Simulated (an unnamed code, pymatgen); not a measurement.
## What cell gives these lines?

Radiation: neutrons of λ = 1.5402 Å. One phase. It contains Y, Cl and S. Its calculated density is 3.13 g/cm³.

The pattern is calculated, not measured: kinematic powder neutron diffraction, constant wavelength, bound coherent scattering lengths of natural elements, Lorentz factor 1/(sin² θ cos θ), nuclear scattering alone (pymatgen; no thermal factor). In this Laue class inequivalent planes fall at the same angle; a line is named by one strong member, which may differ between radiations. Listed are lines of intensity 0.1 or more between 10° and 65°, the first 20.

2θ in degrees (relative intensity): 17.821 (31), 23.549 (13), 24.116 (25), 26.269 (16), 26.869 (0.3), 27.782 (78), 31.489 (14), 33.618 (66), 36.092 (7.6), 38.301 (4.9), 40.819 (33), 41.049 (100), 42.084 (0.1), 45.076 (32), 46.147 (54), 47.866 (3.5), 48.174 (7.2), 48.942 (2.8), 49.392 (5.0), 49.745 (0.6)

Q: What are the crystal system, the lattice parameters and the possible space groups?

A cell with hexagonal axes accounts for every line: 1/d² = 4(h² + hk + k²)/(3a²) + l²/c². Least squares over the listed lines gives 4/(3a²) = 0.069091 and 1/c² = 0.001124 Å⁻².

```
2θ (°)  1/d² obs     hkl  1/d² calc
17.821   0.04045     006    0.04045
23.549   0.07021     101    0.07021
24.116   0.07359     012    0.07359
26.269   0.08707     104    0.08707
26.869   0.09102     009    0.09102
27.782   0.09719     015    0.09718
31.489   0.12415     107    0.12415
33.618   0.14101     018    0.14101
36.092   0.16181  0 0 12    0.16181
38.301   0.18146  1 0 10    0.18146
40.819   0.20506  0 1 11    0.20506
41.049   0.20728     110    0.20727
42.084   0.21738     113    0.21739
45.076   0.24773     116    0.24773
46.147   0.25899  1 0 13    0.25899
47.866   0.27749     021    0.27749
48.174   0.28086     202    0.28086
48.942   0.28933  0 1 14    0.28933
49.392   0.29434     024    0.29434
49.745   0.29829     119    0.29829
```

Cell: a = 4.3930 Å, c = 29.8316 Å; volume 498.6 Å³.

All indices obey -h+k+l=3n, so the lattice is rhombohedrally centred (R). The space group sets no further condition on zones or rows. Absences alone leave R3, R-3, R32, R3m and R-3m; intensities must choose among them.

The cell's mass is ρV/1.6605 = 939 u, which 6 × YSCl (156.42 u each) matches.

The structure behind the pattern is YSCl in R-3m (no. 166):

| site | atom | x | y | z |
| --- | --- | --- | --- | --- |
| 6c | Y | 0 | 0 | 0.7722 |
| 6c | Cl | 2/3 | 1/3 | 0.9455 |
| 6c | S | 0 | 0 | 0.8669 |

A made-up structure: cell and coordinates come from a PBE relaxation of a made-up starting structure.

Wall times of the underlying runs (YSCl), all on 4 threads of Arm Neoverse N1, shared host:

| program | run | level | atoms | k-mesh | cutoff | wall time |
| --- | --- | --- | --- | --- | --- | --- |
| pymatgen | neutron powder pattern | – | – | – | – | 2.6 s |
| unnamed code | cell relaxation | PBE | 6 | 7×7×7 | 420 eV | 1.7 min |

[Logs are printed without paths, hosts, clocks, repeated set-up lines and the standing remarks that a program may print on its own settings, such as how far it seeks lower states.]

[A formula made up here can match a known compound.]
